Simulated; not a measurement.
# Honeycomb AsSb monolayer in a perpendicular field, part 2 of 2

Wanted: the out-of-plane response of the honeycomb AsSb monolayer. A positive field points along +c.

Plane-wave DFT, PBE-D3(BJ), built-in PAW.

So far. Step 2 (Relaxing the slab): The lattice constant a goes from 3.860 to 3.823 Å.

### 3. Atoms held, field 0

A sawtooth potential applies the field, turning back in the middle of the vacuum. With the dipole correction the typed value is the field outside the slab. The induced dipole is small, so the SCF threshold is tight.

The cell differs from the one that the last finished run ended in (c 34.020 → 19.520 Å).

File input.yaml:

```yaml
crystal:
  lattice:
    - [3.8225458148, 0.0, 0.0]
    - [-1.9112729074, 3.3104217828, 0.0]
    - [0.0, 0.0, 19.5198501157]
  atoms:
    - { symbol: Sb, position: [0.6666666667, 0.3333333333, 0.4610691141] }
    - { symbol: As, position: [0.3333333333, 0.6666666667, 0.5389308859] }
kpoints:
  mp_grid: { grid: [12, 12, 1] }
  band_path:
    path: [[0, 0, 0], [0.5, 0, 0], [0.33333333, 0.33333333, 0], [0, 0, 0]]
    npoints: 16
hamiltonian:
  xc: pbe
  dispersion: d3bj
scf:
  occupations: { method: fermi_dirac, width: 0.02585 }
  convergence: { dr2_threshold: 1.0e-10 }
efield:
  axis: 3
  dipole_correction: true
  ramp_position: 0.97
  ramp_width: 0.06
  amplitude: 0
output:
  dos: { projected: true, e_range: [-6, 5] }
  write_potential: true
  write_density: true
  volumetric_format: npy
  elf: true
```

Run with:

```console
> dft run input.yaml --threads 2 --pin off --max-ram 3072MiB --backend cpu --events-out ev --progress --plain --runs-dir out
```

Numbers of over 12 decimals in the logs are rounded to 6 here.

The program printed:

```text
[...]
Crystal: 2 atoms, lattice volume = 247.009 Å³
Basis set: ecut = 420 eV, 4829 PW (Γ)
Bands: 19, of which v1, the nominal top of the filled ones, is band 15 counted from 1 (14 counted from 0)
Symmetry: 6 space group operations
[...]
k-points: 19 of 144 (time reversal used)
[...]
SCF iter   1: F=—  HF=-11340.987638 eV  |F-HF|=—  |Δ(HF+E_count)|=         —  Δρ=1.49e-3  dr2=4.69e-2  ethr=1.77e-3  p=-0.046 e·Å  D=-3.35e-2 V/Å  ΔV_dip=0.65 eV  dr2_dipole=1.05e-2  V_vac-E_F(+/−)=4.74/4.09 eV  ⟨swp⟩=7.8  Hψ=2182  notcnv=0
efield: sawtooth ramp at fractional position 0.9700 (set: `efield.ramp_position`, or a place that a band, a saddle search or an elastic batch's reference lends), width 0.0600; the density the first Hamiltonian is built on has a dipole p = -0.046 e·Å; the dipole correction subtracts the counter field D = -3.35e-2 V/Å, which shifts the + side's vacuum level by +0.65 eV against the − side's; the planar-averaged density in the ramp window peaks in size at 4.9e-6 e/Å³
[...]
SCF iter   2: F=—  HF=-11341.049499 eV  |F-HF|=—  |Δ(HF+E_count)|=   6.19e-2  Δρ=4.45e-3  dr2=4.91e-1  ethr=1.56e-4  p=0.039 e·Å  D=2.85e-2 V/Å  ΔV_dip=-0.56 eV  dr2_dipole=1.07e-1  V_vac-E_F(+/−)=4.16/4.72 eV  ⟨swp⟩=4.3  Hψ=887  notcnv=0
[...]
SCF iter  10: F=-11340.983260 eV  HF=-11340.983260 eV  |F-HF|=7.09e-11  |Δ(HF+E_count)|=  8.91e-11  Δρ=8.13e-8  dr2=2.49e-11  ethr=1.00e-12  p=-0.024 e·Å  D=-1.78e-2 V/Å  ΔV_dip=0.35 eV  dr2_dipole=2.42e-13  V_vac-E_F(+/−)=4.52/4.18 eV  ⟨swp⟩=4.7  Hψ=1259  notcnv=0
SCF 1 converged in 10 iterations: F = -11340.983260 eV  dr2 = 2.49e-11
[...]
NSCF: frozen V_eff on 49 k-points
efield: sawtooth ramp at fractional position 0.9700 (kept from the solve that this one continues, or follows in the run), width 0.0600; the density the first Hamiltonian is built on has a dipole p = -0.024 e·Å; the dipole correction subtracts the counter field D = -1.78e-2 V/Å, which shifts the + side's vacuum level by +0.35 eV against the − side's; the planar-averaged density in the ramp window peaks in size at 1.1e-7 e/Å³
[...]
SCF converged after 10 iterations
Free energy (F): -11340.983260 eV
[...]
Internal energy: -11340.983260 eV  (E = F + TS)
E sigma→0 (E₀):  -11340.983260 eV
Fermi energy:    -1.297992 eV
Dipole field:    D = -0.017815 V/Å  (p = -0.024319 e·Å, saw-weighted, corrected)
Work function:   Φ+ = 4.5246 eV   Φ− = 4.1768 eV
Levels:          The Fermi level and band energies are counted from a zero that moves with the ramp; work functions are not
[...]
--- Band table (eV; the first three rows and the last of 19) ---
  k-point 0: bands = [... 11 lower, -8.8232, -2.6997, -1.9850, -1.9850, -0.1624, 1.3442, 1.3442, 2.4382]
  k-point 1: bands = [... 11 lower, -8.8076, -2.7781, -2.6540, -2.1662, 0.3894, 1.1738, 1.5144, 2.5577]
  k-point 2: bands = [... 11 lower, -8.7978, -3.9741, -2.5752, -2.5664, 0.1041, 1.6716, 1.8414, 2.8795]
  k-point 18: bands = [... 11 lower, -10.4902, -5.9726, -4.1244, -3.7561, -0.3819, 1.6785, 2.3918, 5.3165]
```

Elapsed: 8.3 s, on 2 threads of Arm Neoverse V2, shared host; peak memory 0.46 GiB.

In the SCF lines HF is the Harris–Foulkes energy and dr2 the Hartree energy of the density residual, in eV; the loop may stop once dr2 is under the threshold and the program's other checks hold. Hψ counts applications of the Hamiltonian.

This step gave:

```yaml
gap_on_the_k_mesh: 1.402 eV
dipole_along_the_normal: -0.02432 e·Å
gap_along_the_path: 1.397 eV
smallest_direct_gap_along_the_path: 1.823 eV
step_between_the_vacuum_levels: 0.3477 eV
ionisation_energy_upper_face: 5.212 eV
electron_affinity_upper_face: 3.814 eV
ionisation_energy_lower_face: 4.864 eV
gap_the_smaller_of_path_and_mesh: 1.397 eV
```

Running mean over a fixed 2.7 Å (it still follows the layers) of the planar mean; the ramp of the sawtooth is left out. Table of electron's electrostatic potential energy less the Fermi level by z:

```csv
z (Å),electron's electrostatic potential energy less the Fermi level (eV)
2.89,4.18
3.33,4.18
3.61,4.18
4.05,4.18
4.34,4.18
4.77,4.17
5.06,4.17
5.49,4.15
5.93,4.09
6.22,4.00
6.65,3.62
6.94,3.03
7.37,1.57
7.66,0.401
8.10,-1.35
8.53,-2.95
8.82,-3.80
9.25,-4.54
9.54,-4.72
9.98,-4.26
10.27,-3.38
10.70,-1.70
10.99,-0.560
11.42,1.04
11.86,2.21
12.15,2.84
12.58,3.79
12.87,4.20
13.30,4.42
13.59,4.48
14.03,4.51
14.46,4.52
14.75,4.52
15.18,4.52
15.47,4.52
15.91,4.52
16.19,4.52
16.63,4.52
```

The density of states has structure finer than the step of the table below, so its rows give means over 0.2 eV, whole bins alone (the curve runs from -6 to 2.71 eV). Peaks (eV: height): -4.07: 13.6, -3.08: 3.31, -2.22: 4.42, -1.26: 8.15, 1.47: 3.27, 2.38: 3.58.

The density of states by energy, zero at the Fermi level of the run, which the smearing sets inside the gap; means over each step:

```csv
energy (eV),density of states (states/eV a cell)
-4.8,0
-4.6,0.315
-4.4,0.624
-4.2,0.925
-4.0,4.82
-3.8,1.24
-3.6,0.544
-3.4,1.10
-3.2,1.62
-3.0,1.82
-2.8,1.16
-2.6,1.31
-2.4,1.46
-2.2,2.84
-2.0,1.97
-1.8,1.70
-1.6,1.63
-1.4,2.41
-1.2,2.91
-1.0,0.343
-0.8,0.258
-0.6,0.00313
-0.4,0
-0.2,0
0.0,0
0.2,0
0.4,0
0.6,0
0.8,0.496
1.0,1.57
1.2,2.14
1.4,2.96
1.6,2.17
1.8,0.578
2.0,0.100
2.2,0.798
2.4,2.75
2.6,2.91
```

Projected DOS per atom over height of the atomic layer and energy from the Fermi level. Layers: Sb As from below.

Ten even steps from '0' (0.00 states/eV) to '9' (1.60 states/eV), each cell a mean:
```
97
11
33
78
33
00
00
00
00
12
78
55
66
34
45
23
44
55
00
00
00
00
```
Columns: height of the atomic layer (Å) from 9 to 10.5; rows upwards: energy from the Fermi level (eV) from -5.96 to 2.68.

Electronic bands along the path, in eV, zero at the Fermi level of the run, which the smearing sets inside the gap:

```csv
point,band 12,band 13,band 14,band 15,band 16,band 17,band 18,band 19
Γ,-7.53,-1.40,-0.69,-0.69,1.14,2.64,2.64,3.74
halfway,-7.62,-3.63,-1.72,-1.26,0.86,3.16,3.36,4.50
M,-8.93,-3.97,-2.39,-2.27,1.05,2.10,3.37,4.90
halfway,-8.99,-4.18,-3.03,-2.25,1.47,2.67,3.02,5.41
K,-9.19,-4.67,-2.83,-2.46,0.92,2.98,3.69,6.61
halfway,-7.74,-3.65,-2.73,-1.24,1.73,2.48,3.52,4.82
Γ,-7.53,-1.40,-0.69,-0.69,1.14,2.64,2.64,3.74
```

The electronic bands as a text plot (rows in eV, shown from -8.7 to 3.7 only):

```
    3.5 |+       +++++++++++++++     ++++++++   ++++++++++      +
    3.0 |  +++++++++++          +++++++++++++             +++++
    2.4 |++++++       ++++++     +++         ++++++++++++++++++++
    1.9 |   +++             +++++               +++++++++++++
    1.4 | ++   ++              +++++++       +++             +++
    0.9 |+       ++++++++++++++       +++++++                   +
    0.4 |
   -0.1 |
   -0.7 |****                                                ****
   -1.2 |************                              **************
   -1.7 |   *    ********                      ****      *  *
   -2.2 |    **      **************************       *** **
   -2.7 |      **              ****   ******        **   *
   -3.3 |        **                ***      **** ***  ***
   -3.8 |          ***      ******              ******
   -4.3 |             ******      *****     ****
   -4.8 |                              *****
   -5.3 |
   -5.8 |
   -6.4 |
   -6.9 |
   -7.4 |***********                                  ***********
   -7.9 |           ****                         *****
   -8.4 |               **                     **
         Γ                   M           K                      Γ
```

Valence density in the ca plane at fractional y = 0.333, with atoms of Sb within 0.2 Å of it. It is the smooth field of the valence electrons, not physical close to the nuclei.

Ten steps, logarithmic in the rise over the least value, from '0' (0 e/Å³) to '9' (17 e/Å³), each cell a mean:
```
00000000000000000122322211000000000000000000
00000000000000001235653210000000000000000000
00000000000000001248984210000000000000000000
00000000000000001258985210000000000000000000
00000000000000001236763210000000000000000000
00000000000000000123332211000000000000000000
00000000000000000011112211100000000000000000
00000000000000000000111221100000000000000000
00000000000000000000111221100000000000000000
00000000000000000011111211100000000000000000
```
Columns run along c (16.0 Å, from fractional 0.09 to 0.91 of the cell), rows up along a (3.8 Å). Atoms in or near the plane, at fractional coordinates: Sb at (0.46, 0.67).

Electrostatic potential energy in the ca plane at fractional y = 0.333, with atoms of Sb within 0.2 Å of it. With pseudopotentials it is smooth inside the atoms' cores, unlike the true potential.

Values in eV, 6 rows by 16 columns, each cell a mean:
```
  3   3   3   3   3   2  -6 -20  -6   1   3   3   3   3   3   3
  3   3   3   3   3   2 -15 -27 -13   2   3   3   3   3   3   3
  3   3   3   3   3   2 -13 -27 -12   2   3   3   3   3   3   3
  3   3   3   3   3   2  -3 -13  -4   1   3   3   3   3   3   3
  3   3   3   3   3   3   1   0  -3  -2   2   3   3   3   3   3
  3   3   3   3   3   3   1  -2  -3  -1   3   3   3   3   3   3
```
Columns run along c (16.0 Å, from fractional 0.09 to 0.91 of the cell; values clipped at the 3rd and 97th percentile), rows up along a (3.8 Å). Atoms in or near the plane, at fractional coordinates: Sb at (0.46, 0.67).

ELF in the ca plane at fractional y = 0.333, with atoms of Sb within 0.2 Å of it. It is the smooth field of the valence electrons, not physical close to the nuclei.

Ten even steps from '0' (0.00) to '9' (0.86), each cell a mean:
```
00000000000002468865445654321000000000000000
00000000000024799853123442100000000000000000
00000000000136899730002331000000000000000000
00000000000136899730002331000000000000000000
00000000000025799852123442100000000000000000
00000000000002478864445654321000000000000000
00000000000000124555456666653200000000000000
00000000000000000112345667775310000000000000
00000000000000000011245667775310000000000000
00000000000000123454456666654210000000000000
```
Columns run along c (16.0 Å, from fractional 0.09 to 0.91 of the cell), rows up along a (3.8 Å). Atoms in or near the plane, at fractional coordinates: Sb at (0.46, 0.67).

The gap is 1.40 eV, with the valence edge 5.21 eV and the conduction edge 3.81 eV under the upper vacuum level. Spin-orbit coupling, left out in this run, matters for the bands of elements this heavy.

### 4. Single point, field 0.1 V/Å

Changes to input.yaml since step 3:

```diff
@@ -24,5 +24,4 @@
   ramp_width: 0.06
-  amplitude: 0
+  amplitude: 0.1
 output:
-  dos: { projected: true, e_range: [-6, 5] }
   write_potential: true
@@ -30,2 +29 @@
   volumetric_format: npy
-  elf: true
```

The program printed:

```text
[...]
Crystal: 2 atoms, lattice volume = 247.009 Å³
Basis set: ecut = 420 eV, 4829 PW (Γ)
Bands: 19, of which v1, the nominal top of the filled ones, is band 15 counted from 1 (14 counted from 0)
Symmetry: 6 space group operations
[...]
k-points: 19 of 144 (time reversal used)
[...]
--- Band table (eV; the first three rows and the last of 19) ---
  k-point 0: bands = [... 11 lower, -8.8344, -2.7110, -1.9946, -1.9946, -0.1738, 1.3336, 1.3336, 2.1888]
  k-point 1: bands = [... 11 lower, -8.8188, -2.7902, -2.6627, -2.1759, 0.3760, 1.1628, 1.5038, 2.3070]
  k-point 2: bands = [... 11 lower, -8.8090, -3.9839, -2.5849, -2.5773, 0.0933, 1.6448, 1.8306, 2.6463]
  k-point 18: bands = [... 11 lower, -10.5012, -5.9826, -4.1304, -3.7710, -0.3931, 1.6652, 2.3788, 5.2809]
[key lines of the parts left out:]
SCF converged after 11 iterations
Free energy (F): -11340.982325 eV
Fermi energy:    -1.307548 eV
Dipole field:    D = 0.004118 V/Å  (p = 0.005621 e·Å, saw-weighted, corrected)
```

The job ended after 8 s (2 threads; peak memory 0.43 GiB).

The dipole is 0.00562 e·Å, 0.0299 e·Å from its value without field, and the gap 1.397 eV.

### 5. Atoms held, field -0.1 V/Å

Changes to input.yaml since step 4:

```diff
@@ -24,3 +24,3 @@
   ramp_width: 0.06
-  amplitude: 0.1
+  amplitude: -0.1
 output:
```

The program printed:

```text
[...]
Crystal: 2 atoms, lattice volume = 247.009 Å³
Basis set: ecut = 420 eV, 4829 PW (Γ)
Bands: 19, of which v1, the nominal top of the filled ones, is band 15 counted from 1 (14 counted from 0)
Symmetry: 6 space group operations
[...]
k-points: 19 of 144 (time reversal used)
[...]
--- Band table (eV; the first three rows and the last of 19) ---
  k-point 0: bands = [... 11 lower, -8.8135, -2.6903, -1.9770, -1.9770, -0.1534, 1.3533, 1.3533, 2.5290]
  k-point 1: bands = [... 11 lower, -8.7979, -2.7683, -2.6466, -2.1582, 0.4000, 1.1822, 1.5235, 2.6474]
  k-point 2: bands = [... 11 lower, -8.7882, -3.9659, -2.5670, -2.5572, 0.1129, 1.6890, 1.8506, 2.9255]
  k-point 18: bands = [... 11 lower, -10.4807, -5.9643, -4.1200, -3.7428, -0.3722, 1.6899, 2.4026, 5.3376]
[key lines of the parts left out:]
SCF converged after 11 iterations
Free energy (F): -11340.987187 eV
Fermi energy:    -1.290144 eV
Dipole field:    D = -0.039724 V/Å  (p = -0.054225 e·Å, saw-weighted, corrected)
```

The job ended after 7.7 s (2 threads; peak memory 0.44 GiB).

The dipole is -0.0542 e·Å, -0.0299 e·Å from its value without field, and the gap 1.397 eV.

### 6. Response, atoms held

This step: plane-wave DFT, PBE-D3(BJ), built-in PAW; response to a field along the normal, atoms held.

The dipoles give the slope, and the difference of two potentials shows where the field is screened.

Numbers from this step:

| Property | Result |
| --- | --- |
| equivalent conductor thickness p/(ε₀AE) | 4.279 Å |
| distance between the outer atoms | 1.520 Å |

Dipole of the cell against applied field:

```csv
applied field (V/Å),dipole of the cell (e·Å)
-0.1000,-0.0542
0.0000,-0.0243
0.1000,0.00562
```

Local field over the applied field, running mean. From the potentials at -0.1 and 0.1 V/Å; running mean over 2.5 Å. The local field over applied field by z:

z (Å), local field over applied field and a bar:
```
     4.05      0.998 ##############################
     4.48      0.995 ##############################
     4.77      0.991 ##############################
     5.21      0.979 #############################
     5.64      0.956 #############################
     6.07      0.909 ###########################
     6.36      0.858 ##########################
     6.80      0.748 ######################
     7.23      0.608 ##################
     7.66      0.459 #############
     7.95      0.358 ##########
     8.39      0.216 ######
     8.82      0.103 ##
     9.11      0.054 #
     9.54      0.023 
     9.98      0.030 
    10.41      0.084 ##
    10.70      0.150 ####
    11.13      0.284 ########
    11.57      0.438 #############
    11.86      0.543 ################
    12.29      0.693 #####################
    12.72      0.821 #########################
    13.16      0.908 ###########################
    13.45      0.943 ############################
    13.88      0.974 #############################
    14.31      0.989 ##############################
    14.75      0.995 ##############################
    15.04      0.997 ##############################
    15.47      0.999 ##############################
```

Electrons, planar mean, per unit field. Table of induced electron density by z:

z (Å), induced electron density (e/Å³ per V/Å) and a bar from the least value:
```
     4.05    0.00001 ###############
     4.48    0.00002 ###############
     4.77    0.00004 ################
     5.21    0.00010 ################
     5.64    0.00022 ################
     6.07    0.00048 #################
     6.36    0.00076 ###################
     6.80    0.00148 ######################
     7.23    0.00252 ###########################
     7.66    0.00325 ##############################
     7.95    0.00287 ############################
     8.39    0.00105 ####################
     8.82    0.00095 ####################
     9.11    0.00085 ###################
     9.54    0.00034 #################
     9.98   -0.00044 #############
    10.41   -0.00084 ############
    10.70   -0.00118 ##########
    11.13   -0.00214 ######
    11.57   -0.00340 
    11.86   -0.00306 ##
    12.29   -0.00192 #######
    12.72   -0.00100 ###########
    13.16   -0.00048 #############
    13.45   -0.00028 ##############
    13.88   -0.00013 ###############
    14.31   -0.00005 ###############
    14.75   -0.00002 ###############
    15.04   -0.00001 ###############
    15.47    0.00000 ###############
```

The smaller of the gaps on the path and on the k-mesh, counted as 0 under 0.03 eV. The gap stays at 1.40 eV for applied field from -0.1 to 0.1 V/Å.

By hand: between -0.1 and 0.1 V/Å the dipole changes by 0.05985 e·Å, a slope of 0.2992 e·Å²/V. A perfect conductor of thickness t has p = ε₀AEt, so t = 180.95 × 0.2992 / 12.654 = 4.28 Å (e/ε₀ = 180.95 V·Å, A in Å²).

The induced dipole is that of a conductor 4.28 Å thick.

### 7. Results

```
gap without field                          : 1.40 eV
ionisation energy, upper face              : 5.21 eV
electron affinity, upper face              : 3.81 eV
step between the vacuum levels             : 0.348 eV
equivalent conductor thickness, atoms held : 4.28 Å
```

The induced dipole equals that of a perfect conductor 4.28 Å thick, while the outer atoms lie 1.52 Å apart; an out-of-plane ε follows only once a thickness t is chosen, by 1 − 1/ε = 4.28 Å / t. The two faces differ: the vacuum level above lies 0.35 eV higher than the one below. The gap stays within 0.01 eV of 1.40 eV over the fields run, up to 0.1 V/Å in size. Semilocal functionals give gaps that are too small, and excitons are not included. Spin-orbit coupling is left out, which matters for the bands of elements this heavy.

[Logs are printed without paths, hosts, clocks, repeated set-up lines and the standing remarks that a program may print on its own settings, such as how far it seeks lower states.]

[Hosts, paths, dates, database ids (printed as entryN), source tags and the programs' standing remarks are cut or masked in the printed files.]

[Maps of the electrostatic potential energy from the program leave out the sawtooth potential of an applied field or a dipole correction, so their vacuum need not be flat; planar profiles and work functions include it.]

[The density of states shown here was stored with 400 of the rows of the run's finer table, so its peaks can read low, often by over a quarter, or be missed, and its means over a window can be off by a tenth or more.]
